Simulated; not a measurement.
# How settings change the result for generalised stacking fault on (110) of a LiCl-LiBr solid solution (56 atoms)

One fixed geometry of generalised stacking fault on (110) of a LiCl-LiBr solid solution (56 atoms) is solved on a ladder of settings. A setting counts as converged where the r.m.s. difference of forces stays under 1 % of the r.m.s. force.

Main program and level: unnamed code; Kohn-Sham DFT, PBE, PAW (set soft_2), plane waves.

### 1. Set-up

The cell holds 56 atoms: 28 Li, 10 Br and 18 Cl. Its edges and angles: a = 7.448 Å, b = 5.266 Å, c = 26.384 Å, α = 90.0°, β = 84.6°, γ = 90.0°. It derives from LiCl and LiBr. Rock-salt LiCl lattice (a = 5.2663 Å, the value set for the mixture), cell with z along [110], 2 x 1 x 7 periods; the third cell vector is tilted by 0.667 of 1/2[1-10] and lengthened by 0.2 Å, so the cell holds one fault; displaced by a Gaussian of 0.01 Å; 10 of 28 Cl sites given to Br at random (lattice constant by Vegard's rule between LiCl and LiBr).

What the set-up can't give: The cell is under 6 Å thick along one periodic direction, so every atom has periodic images of itself close by, which move with it. The host structure and its lattice constant were typed by rule, without a check against the phase diagram.

### 2. Plane-wave single point

The first run fixes the reference, at a cutoff of 420 eV.

File input.yaml:

```yaml
crystal:
  lattice:
    - [7.44767, 0.0, 0.0]
    - [0.0, 5.2663, 0.0]
    - [2.48253, 0.0, 26.26686]
  atoms:
    - { symbol: Li, position: [0.67113, 0.00218, 0.992] }
    - { symbol: Br, position: [0.72624, 0.0014, 0.07085] }
    - { symbol: Li, position: [0.95321, 0.99891, 0.14148] }
    - { symbol: Cl, position: [0.67809, 0.00223, 0.21221] }
    - { symbol: Li, position: [0.90655, 0.00101, 0.28303] }
    - { symbol: Cl, position: [0.63116, 0.00063, 0.35393] }
    - { symbol: Li, position: [0.8569, 0.00064, 0.42515] }
    - { symbol: Cl, position: [0.58456, 0.00185, 0.49638] }
    - { symbol: Li, position: [0.8131, 0.00041, 0.56668] }
    - { symbol: Cl, position: [0.53857, 0.00094, 0.63754] }
    - { symbol: Li, position: [0.76519, 0.00077, 0.70841] }
    - { symbol: Cl, position: [0.49035, 0.99799, 0.77951] }
    - { symbol: Li, position: [0.71596, 0.9998, 0.85007] }
    - { symbol: Cl, position: [0.44304, 0.00101, 0.92026] }
    - { symbol: Li, position: [0.17091, 0.00418, 0.99257] }
    - { symbol: Br, position: [0.22734, 0.00428, 0.07067] }
    - { symbol: Li, position: [0.45181, 0.00107, 0.14098] }
    - { symbol: Cl, position: [0.17749, 0.00244, 0.2126] }
    - { symbol: Li, position: [0.40479, 0.00086, 0.28323] }
    - { symbol: Br, position: [0.13104, 0.99656, 0.35332] }
    - { symbol: Li, position: [0.35705, 0.00205, 0.42486] }
    - { symbol: Cl, position: [0.08635, 0.99816, 0.49573] }
    - { symbol: Li, position: [0.31148, 0.00032, 0.5666] }
    - { symbol: Cl, position: [0.03959, 0.00087, 0.63782] }
    - { symbol: Li, position: [0.26512, 0.99943, 0.70851] }
    - { symbol: Cl, position: [0.99038, 0.99911, 0.77891] }
    - { symbol: Li, position: [0.21249, 0.99848, 0.84995] }
    - { symbol: Cl, position: [0.94264, 0.99613, 0.92143] }
    - { symbol: Li, position: [0.22935, 0.5052, 0.07052] }
    - { symbol: Cl, position: [0.95582, 0.4995, 0.14101] }
    - { symbol: Li, position: [0.17969, 0.5011, 0.2122] }
    - { symbol: Cl, position: [0.90563, 0.50118, 0.28328] }
    - { symbol: Li, position: [0.13075, 0.49792, 0.35374] }
    - { symbol: Br, position: [0.85566, 0.49807, 0.42484] }
    - { symbol: Li, position: [0.08672, 0.49838, 0.49532] }
    - { symbol: Cl, position: [0.81082, 0.49676, 0.56652] }
    - { symbol: Li, position: [0.0407, 0.49957, 0.63784] }
    - { symbol: Cl, position: [0.76252, 0.50368, 0.70815] }
    - { symbol: Li, position: [0.99032, 0.50033, 0.77933] }
    - { symbol: Cl, position: [0.71744, 0.49983, 0.85063] }
    - { symbol: Li, position: [0.94132, 0.50126, 0.92124] }
    - { symbol: Cl, position: [0.67099, 0.50093, 0.99157] }
    - { symbol: Li, position: [0.72754, 0.50282, 0.07082] }
    - { symbol: Br, position: [0.45192, 0.50002, 0.14193] }
    - { symbol: Li, position: [0.67929, 0.49862, 0.21185] }
    - { symbol: Br, position: [0.40592, 0.50284, 0.28276] }
    - { symbol: Li, position: [0.63314, 0.49897, 0.3542] }
    - { symbol: Br, position: [0.35652, 0.50279, 0.42484] }
    - { symbol: Li, position: [0.58534, 0.49823, 0.49621] }
    - { symbol: Cl, position: [0.30972, 0.49874, 0.56729] }
    - { symbol: Li, position: [0.53743, 0.49871, 0.6377] }
    - { symbol: Br, position: [0.26367, 0.49958, 0.70849] }
    - { symbol: Li, position: [0.49004, 0.50001, 0.77954] }
    - { symbol: Br, position: [0.21439, 0.50152, 0.85002] }
    - { symbol: Li, position: [0.44195, 0.49745, 0.92088] }
    - { symbol: Br, position: [0.16838, 0.50399, 0.99235] }
kpoints:
  mp_grid: { grid: [2, 3, 1] }
hamiltonian:
  xc: pbe
scf:
  occupations: { method: gaussian, width: 0.025 }
output:
  forces: true
  stress: true
  populations: true
  dos:
    method: { smearing: { sigma: 0.08 } }
    de: 0.1
    projected: { site_lists: { Br: [Br], Cl: [Cl], Li: [Li] } }
  eigenvalues: true
  write_density: true
  write_potential: true
  volumetric_format: npy
```

Command:

```bash
$ dft run input.yaml --threads 4 --pin off --max-ram 8192MiB --backend cpu --events-out ev --progress --plain --runs-dir out
```

Numbers of over 12 decimals in the logs are rounded to 6 here.

What it wrote:

```text
Engine: dft, aarch64-unknown-linux-gnu
Pseudopotentials: kind: paw
Pseudopotential: Li, paw, valence charge 3, recommended cutoff 420 eV (normal), Li.paw
Pseudopotential: Br, paw, valence charge 7, recommended cutoff 420 eV (normal), Br.paw
Pseudopotential: Cl, paw, valence charge 7, recommended cutoff 420 eV (normal), Cl.paw
[... 5 lines on functional and potentials left out ...]
Crystal: 56 atoms, lattice volume = 1030.230 Å³
Basis set: ecut = 420 eV, 20177 PW (Γ), exchange–correlation on 100×72×360 points (8 copies of the dense FFT grid, shifted against one another)
Bands: 196, of which v1, the nominal top of the filled ones, is band 140 counted from 1 (139 counted from 0)
Symmetry: 1 space group operations
Space group: P1 (ITA 1), of the structure as read, at distance tolerance 1.0e-4 Å
k-points: 4 of 6 (time reversal used)
[... 7 lines on functional and potentials left out ...]
Initial density: superposition of atomic densities (neutral atoms: chi_scale 0, normalization atom), corrected by the library's trained network
Initial wavefunctions: pseudopotential atomic-orbital guess
Functional: x = pbe(κ = 0.804, μ = 0.219515), c = pbe(β = 0.066725)
SCF iter   1: F=—  HF=-53088.602965 eV  |F-HF|=—  |Δ(HF+E_count)|=         —  Δρ=3.66e-4  dr2=7.25e-3  ethr=1.77e-3  ⟨swp⟩=8.8  Hψ=3864  notcnv=0  defer=116
preconditioner: auto → Resta (q_TF=auto, 2.196 Å⁻¹)  ε∞=2.9  [insulator: Δε(μ)=5.323 eV  Ē_g=12.506 eV  σ=0.025 eV  W_gap=1.00  n_scr=186 (ndim 8)  ℏωp=17.3 eV  f_vac=0.000  D(μ)=0.00/eV (n_scr^D=0)  ε∞_Penn≈2.9]
SCF iter   2: F=—  HF=-53088.597972 eV  |F-HF|=—  |Δ(HF+E_count)|=   4.99e-3  Δρ=2.72e-4  dr2=3.08e-3  ethr=2.59e-6  ⟨swp⟩=3.5  Hψ=1745  notcnv=0  defer=162
SCF iter   3: F=—  HF=-53088.596947 eV  |F-HF|=—  |Δ(HF+E_count)|=   1.02e-3  Δρ=1.14e-4  dr2=4.88e-4  ethr=1.10e-6  ⟨swp⟩=2.0  Hψ=953  notcnv=0  defer=162
SCF iter   4: F=—  HF=-53088.596849 eV  |F-HF|=—  |Δ(HF+E_count)|=   9.80e-5  Δρ=6.93e-5  dr2=1.20e-4  ethr=1.74e-7  ⟨swp⟩=2.0  Hψ=785  notcnv=0  defer=162
SCF iter   5: F=—  HF=-53088.596804 eV  |F-HF|=—  |Δ(HF+E_count)|=   4.57e-5  Δρ=1.22e-5  dr2=5.13e-6  ethr=4.27e-8  ⟨swp⟩=2.0  Hψ=931  notcnv=0  defer=162
SCF iter   6: F=—  HF=-53088.596234 eV  |F-HF|=—  |Δ(HF+E_count)|=   5.70e-4  Δρ=1.06e-5  dr2=1.43e-6  ethr=1.83e-9  ⟨swp⟩=2.0  Hψ=1344  notcnv=0  defer=191
SCF iter   7: F=—  HF=-53088.596234 eV  |F-HF|=—  |Δ(HF+E_count)|=   4.75e-7  Δρ=2.82e-6  dr2=1.11e-7  ethr=5.12e-10  ⟨swp⟩=2.0  Hψ=920  notcnv=0  defer=191
SCF iter   8: F=-53088.596234 eV  HF=-53088.596234 eV  |F-HF|=8.73e-10  |Δ(HF+E_count)|=   1.93e-8  Δρ=4.84e-7  dr2=3.15e-9  ethr=3.57e-11  ⟨swp⟩=27.5  Hψ=7711  notcnv=0
SCF 1 converged in 8 iterations: F = -53088.596234 eV  dr2 = 3.15e-9
  greatest PAW one-centre occupation: 1.000 electrons in one spin orbital (limit 2), on the Li atom at site 14 (counted from 0), in its partial waves of l = 0
SCF converged after 8 iterations
Free energy (F): -53088.596234 eV
Harris-Foulkes:  -53088.596234 eV  (|F-HF|=8.73e-10)
Internal energy: -53088.596234 eV  (E = F + TS)
E sigma→0 (E₀):  -53088.596234 eV
Fermi energy:    4.796019 eV
--- Per-component energies (eV) ---
  E_band       = -2896.662664
  E_kinetic    = 4870.516028
  E_local      = -9194.065381  (includes V_loc(G=0)·N_el)
  E_nonlocal   = 288.612815
  E_hartree    = 2603.893136
  E_xc         = -4898.494687
  E_vxc        = -3651.343573  (∫ρ·V_xc dr)
  E_paw        = -34923.477251  (= ΣΔE_a)
  E_vpaw       = -418.170357  (= ΣTr[D̂ρ^β])
  E_aug_tail   = 0.002054  (compensation charges beyond the density's cutoff)
  E_ewald      = -11835.582948
  E_smearing   = -0.000000  (= −TS)
  E_closure    = 0.000000  (closes the sum)
  Σ components = -53088.596234   (vs F -53088.596234, Δ=0.00e0)
--- Forces (eV/Å), atoms counted from 1 ---
  atom   1  Li    -0.38222323    -0.00138009    -1.61977087
  atom   2  Br     0.58006784    -0.00972755     1.43179692
  atom   3  Li     0.00856485     0.00755211     0.18644496
  atom   4  Cl     0.08418922    -0.01451659     0.01984960
  atom   5  Li    -0.14676691    -0.00044745    -0.14360707
  atom   6  Cl     0.02494100     0.00775077    -0.00839621
  atom   7  Li    -0.11905265    -0.01883995     0.11178203
  atom   8  Cl    -0.00394852    -0.02836428     0.02872463
  atom   9  Li    -0.01302571     0.00018527     0.01399719
  atom  10  Cl     0.02700796    -0.01293646    -0.02142661
  atom  11  Li    -0.01280051    -0.00487330    -0.01147120
  atom  12  Cl     0.05860687     0.03284410    -0.00407813
  atom  13  Li    -0.00737094    -0.00188145     0.00710200
  atom  14  Cl     0.06366112     0.01003735     0.14774120
[...]
atom  55  Li     0.23292991     0.00750460     0.06473692
  atom  56  Br    -0.58548387    -0.03217713    -1.61396026
  max |Σ_I F_I| component: 1.55e-4 eV/Å
--- Stress (GPa, compression-positive) ---
        0.768688      -0.004216       0.560290
       -0.004216       0.662808       0.000921
        0.560289       0.000921       1.780901
  P = ⅓ Tr σ = 1.0708 GPa (10.708 kbar)
--- Band table (eV) ---
  k-point 0: bands = ["-42.1281", "-42.1196", "-42.1116", "-42.1102", [... 180 levels ...], "10.9810", "11.1309", "11.2039", "11.2130", "11.2383", "11.2612", "11.3132", "11.3733", "11.4019", "11.4300", "11.4595", "11.5095"]
[...]
--- Löwdin populations: 56 sites ---
  site symbol       q [e]
     0     Li      2.3243
     1     Br      7.5589
     2     Li      2.3401
[...]
55     Br      7.5577
  spilling = 0.006219 (of n_electrons = 280.000000)
```

Run time: 50 s. Hardware: 4 threads of Arm Neoverse V2, shared host; peak memory 2.9 GiB; 2.6 min of CPU time.

In the SCF lines HF is the Harris–Foulkes energy and dr2 the Hartree energy of the density residual, in eV; the loop may stop once dr2 is under the threshold and the program's other checks hold. Hψ counts applications of the Hamiltonian.

The run gave:

```yaml
free_energy: -53088.5962 eV
free_energy_per_atom: -948.0106 eV/atom
scf_cycles: 8
pressure: 1.071 GPa
r_m_s_force_component: 0.3361 eV/Å
longest_force: 1.768 eV/Å
fermi_energy: 4.796 eV
spacing_of_highest_filled_and_lowest_empty_level: 5.398 eV
spilling_of_the_projection: 0.006219
```

The r.m.s. force component of 0.34 eV/Å and the pressure of 1.1 GPa set the scale for the differences below.

### 3. Cutoff 200 eV

A lower cutoff means fewer plane waves; the question is what that does to the forces. It goes from 420 to 200 eV.

input.yaml, the sections that differ from step 2:

```yaml
output:
  forces: true
  stress: true
  populations: true
  dos:
    method: { smearing: { sigma: 0.1 } }
    de: 0.1
    projected: { site_lists: { Br: [Br], Cl: [Cl], Li: [Li] } }
  eigenvalues: true
basis:
  ecutwfc: "200 eV"
# crystal, kpoints, hamiltonian, scf: as in step 2
```

What it wrote:

```text
Warning: basis.ecutwfc = 200 eV is below the records' recommended 420 eV, and the density's cutoff is lower with it unless basis.ecutrho_ratio is high enough to keep the records' density cutoff: compare with a run at a higher cutoff
[...]
Crystal: 56 atoms, lattice volume = 1030.230 Å³
Basis set: ecut = 200 eV, 6631 PW (Γ), exchange–correlation on 72×50×250 points (8 copies of the dense FFT grid, shifted against one another)
Bands: 196, of which v1, the nominal top of the filled ones, is band 140 counted from 1 (139 counted from 0)
Symmetry: 1 space group operations
[...]
k-points: 4 of 6 (time reversal used)
[...]
SCF iter   1: F=—  HF=-53066.520728 eV  |F-HF|=—  |Δ(HF+E_count)|=         —  Δρ=9.80e-3  dr2=3.33e-1  ethr=1.77e-3  ⟨swp⟩=7.5  Hψ=3847  notcnv=0  defer=121
[...]
SCF iter   8: F=-53066.415817 eV  HF=-53066.415817 eV  |F-HF|=3.52e-8  |Δ(HF+E_count)|=   4.09e-7  Δρ=1.78e-6  dr2=6.63e-8  ethr=3.57e-11  ⟨swp⟩=21.8  Hψ=5979  notcnv=0
SCF 1 converged in 8 iterations: F = -53066.415817 eV  dr2 = 6.63e-8
[...]
SCF converged after 8 iterations
Free energy (F): -53066.415817 eV
[...]
Internal energy: -53066.415817 eV  (E = F + TS)
E sigma→0 (E₀):  -53066.415817 eV
Fermi energy:    4.814892 eV
[...]
--- Forces (eV/Å), atoms counted from 1 ---
  atom   1  Li    -0.38459224    -0.00334262    -1.59101194
  atom   2  Br     0.57542110    -0.00963633     1.39461384
  atom   3  Li     0.00632887     0.00912267     0.17283632
  atom   4  Cl     0.08254154    -0.01971640     0.01766307
  atom   5  Li    -0.14280492    -0.00105537    -0.13508303
  atom   6  Cl     0.02460262     0.00584704    -0.00561799
  atom   7  Li    -0.11173612    -0.01886255     0.10493446
  atom   8  Cl    -0.00427716    -0.03430961     0.02168925
  atom   9  Li    -0.01219081    -0.00446041     0.01470787
  atom  10  Cl     0.02526751    -0.01636590    -0.01977169
  atom  11  Li    -0.01451068    -0.00174775    -0.01106391
  atom  12  Cl     0.05480516     0.03678668    -0.00440580
  atom  13  Li    -0.00352828    -0.00155966     0.00718304
  atom  14  Cl     0.05810871     0.00547934     0.16305472
[...]
atom  55  Li     0.22001700     0.01322286     0.06592891
  atom  56  Br    -0.58236548    -0.03225530    -1.57583572
  max |Σ_I F_I| component: 3.04e-3 eV/Å
--- Stress (GPa, compression-positive) ---
        1.096911      -0.003466       0.528901
       -0.003466       1.063753       0.000484
        0.528900       0.000484       2.226798
  P = ⅓ Tr σ = 1.4625 GPa (14.625 kbar)
--- Band table (eV) ---
[...]
--- Löwdin populations: 56 sites ---
  site symbol       q [e]
     0     Li      2.3237
     1     Br      7.5564
     2     Li      2.3389
[...]
55     Br      7.5553
  spilling = 0.006294 (of n_electrons = 280.000000)
```

It took 20 s on 4 threads; peak memory 1.2 GiB; 59 s of CPU time.

The program notes that the cutoff lies under the one recommended for these potentials.

Forces differ from the reference by 10 meV/Å r.m.s., 3.1 % of their size, over a tolerance of 1 %; the energy by +396 meV/atom, the pressure by +0.39 GPa and the gap by +0.092 eV. The setting is coarser than the default on purpose.

### 4. Functional LDA

LDA has no gradient correction and tends to overbind.

This step: Kohn-Sham DFT, LDA, PAW (set soft_2), plane waves.

input.yaml, the sections that differ from step 3:

```yaml
hamiltonian:
  xc: lda
output:
  forces: true
  stress: true
  populations: true
  dos:
    method: { smearing: { sigma: 0.08 } }
    de: 0.1
    projected: { site_lists: { Br: [Br], Cl: [Cl], Li: [Li] } }
  eigenvalues: true
# crystal, kpoints, scf: as in step 3
# basis: removed
```

What it wrote:

```text
[...]
Crystal: 56 atoms, lattice volume = 1030.230 Å³
Basis set: ecut = 420 eV, 20177 PW (Γ)
Bands: 196, of which v1, the nominal top of the filled ones, is band 140 counted from 1 (139 counted from 0)
Symmetry: 1 space group operations
[...]
k-points: 4 of 6 (time reversal used)
[...]
SCF iter   1: F=—  HF=-51474.525411 eV  |F-HF|=—  |Δ(HF+E_count)|=         —  Δρ=6.12e-3  dr2=2.91e-1  ethr=1.77e-3  ⟨swp⟩=7.8  Hψ=3894  notcnv=0  defer=115
[...]
SCF iter   7: F=—  HF=-51474.324124 eV  |F-HF|=—  |Δ(HF+E_count)|=   3.64e-7  Δρ=1.90e-6  dr2=1.96e-7  ethr=4.37e-10  ⟨swp⟩=2.0  Hψ=800  notcnv=0  defer=197
SCF iter   8: F=-51474.324124 eV  HF=-51474.324124 eV  |F-HF|=1.24e-8  |Δ(HF+E_count)|=   5.78e-8  Δρ=5.33e-7  dr2=1.48e-8  ethr=3.57e-11  ⟨swp⟩=22.8  Hψ=5796  notcnv=0
SCF 1 converged in 8 iterations: F = -51474.324124 eV  dr2 = 1.48e-8
[...]
SCF converged after 8 iterations
Free energy (F): -51474.324124 eV
[...]
Internal energy: -51474.324124 eV  (E = F + TS)
E sigma→0 (E₀):  -51474.324124 eV
Fermi energy:    4.397553 eV
[...]
Σ components = -51474.324124   (vs F -51474.324124, Δ=0.00e0)
--- Forces (eV/Å), atoms counted from 1 ---
  atom   1  Li    -0.34588258    -0.00108559    -1.52863242
  atom   2  Br     0.51650304    -0.00903090     1.37337385
  atom   3  Li     0.00850120     0.00795195     0.17288247
  atom   4  Cl     0.06457193    -0.01004764     0.01261201
[...]
atom  56  Br    -0.52584750    -0.02816297    -1.52851424
  max |Σ_I F_I| component: 1.62e-4 eV/Å
--- Stress (GPa, compression-positive) ---
       -2.489736      -0.003968       0.510372
       -0.003968      -2.694090       0.000841
        0.510372       0.000841      -1.613511
  P = ⅓ Tr σ = -2.2658 GPa (-22.658 kbar)
--- Band table (eV) ---
[...]
--- Löwdin populations: 56 sites ---
  site symbol       q [e]
     0     Li      2.3353
     1     Br      7.5449
     2     Li      2.3509
[...]
55     Br      7.5435
  spilling = 0.007094 (of n_electrons = 280.000000)
```

The job ended after 46 s (4 threads; peak memory 2.9 GiB).

Forces differ from the reference by 21 meV/Å r.m.s., 6.3 % of their size; the pressure by -3.3 GPa and the gap by -0.33 eV.

(Continued in part 2 of 3.)

[Logs are printed without paths, hosts, clocks, repeated set-up lines and the standing remarks that a program may print on its own settings, such as how far it seeks lower states.]

[Hosts, paths, dates, database ids (printed as entryN), source tags and the programs' standing remarks are cut or masked in the printed files.]
